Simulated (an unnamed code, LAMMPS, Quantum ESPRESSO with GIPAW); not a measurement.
# From local structure to NMR parameters in B12K6O21

The model is a borate glass of 39 atoms, B12K6O21, relaxed by DFT.

```xyz
39
Lattice="7.5467 -0.0873 -0.2058 -0.0873 7.9158 -0.1608 -0.2058 -0.1608 7.9735" Properties=species:S:1:pos:R:3 pbc="T T T"
B     3.9155    5.7224    4.6959
B     4.5802    3.7077    1.2366
B     5.6529    2.0309    7.3553
B     5.7561    5.9468    2.1273
B     1.8463    2.4968    5.4221
B     4.2492   -0.0752    6.3009
B     2.5922    4.4910    7.2069
B     4.9672    3.3313    5.1981
B     1.9527    7.0466    7.4474
B     3.5752    2.3030    3.3480
B     3.6017    7.6735    1.7449
B     0.2973    1.0513    7.0473
K     1.5902    5.0070    1.9849
K     0.1172    4.9305    4.9220
K     2.4774    2.0065    0.5729
K     5.9636    5.8047    7.3141
K     1.4164    7.7571    3.9370
K     6.3473    1.1553    2.5198
O     3.6476    3.3010    2.3288
O     3.6688    4.5339    0.2547
O     5.6595    3.1365    6.3689
O     4.7343    6.8800    1.7167
O     3.5922    0.8645    2.7232
O     7.1094    1.7207    7.7204
O     4.8597    4.6724    4.8605
O     5.6406    4.6156    1.7114
O     5.2254    0.7556    6.7363
O     5.1205    2.5277    0.5818
O     2.2085    2.3955    4.1014
O     1.7817    5.6102    7.0574
O     0.8180    1.6433    5.8584
O     2.9716   -0.0861    6.8171
O     0.6763   -0.2377    7.3765
O     2.3571    3.4139    6.3192
O     4.6234    2.3021    4.3627
O     4.5510    6.8981    5.2099
O     2.4947    7.3594    0.9383
O     6.8963    6.3958    2.6637
O     2.7136    5.6484    4.1810
```

Atoms are numbered through the whole cell, in this order.

```
atom  surroundings  mean bond (Å)
 K13          K[7]          2.855
 K14          K[7]          2.946
 K15         K[10]          2.740
 K16         K[10]          2.999
 K17          K[8]          2.848
 K18          K[6]          2.793
```

Q: Estimate the NMR parameters of these atoms (PBE; GIPAW shieldings, PAW field gradients).

σ_iso holds no macroscopic shape term. C_Q is for 39K.

```csv
atom,σ_iso (ppm),span (ppm),C_Q (MHz),η_Q
K13,1177.4,32.2,-3.89,0.75
K14,1200.1,38.7,5.70,0.91
K15,1129.8,63.6,3.09,0.90
K16,1193.7,47.1,3.53,0.86
K17,1140.3,90.9,-4.00,0.91
K18,1202.2,56.7,2.89,0.95
```

A cell this small, quenched at 50 K/ps, samples local units but gives no reliable shares of them. Strain and the lack of motion tend to raise the couplings of tetrahedral and modifier sites above measured ones. The response used a single k-point, (¼, ¼, ¼). In tests on three oxide cells of about 25 atoms that left errors of 1 to 3.5 ppm on Si and Al, under 1 ppm on B, Li and H and 5 to 12 ppm on O (r.m.s., against a shifted 2×2×2 mesh); other nuclei were not tested. Spans missed by up to 10 ppm on Si and Al and by tens of ppm on O, so none are given for anions.

Simulated data, not a measurement (program: the unnamed code and Quantum ESPRESSO with GIPAW).

Wall times in the study that this comes from, which may hold more runs than are used here (PBE, K2B4O7, 39 atoms), on shared hosts:

| program | run | k-mesh | cutoff | hardware | wall time |
| --- | --- | --- | --- | --- | --- |
| unnamed code | SCF and fields at the nuclei | 2×2×2 | 420 eV | 4 threads of Arm Neoverse V1 | 23 s |

Each time is that of one step. Some steps read the files of earlier runs, which need not all be listed here.

[Logs are printed without paths, hosts, clocks, repeated set-up lines and the standing remarks that a program may print on its own settings, such as how far it seeks lower states.]

[Hosts, paths, dates, database ids (printed as entryN), source tags and the programs' standing remarks are cut or masked in the printed files.]

[Where a shifted k mesh is named, it is that of the shielding runs; field gradients and relaxations by the unnamed code can have run on the unshifted mesh.]

[This study's Quantum ESPRESSO runs used a patched development version (8.0dev).]
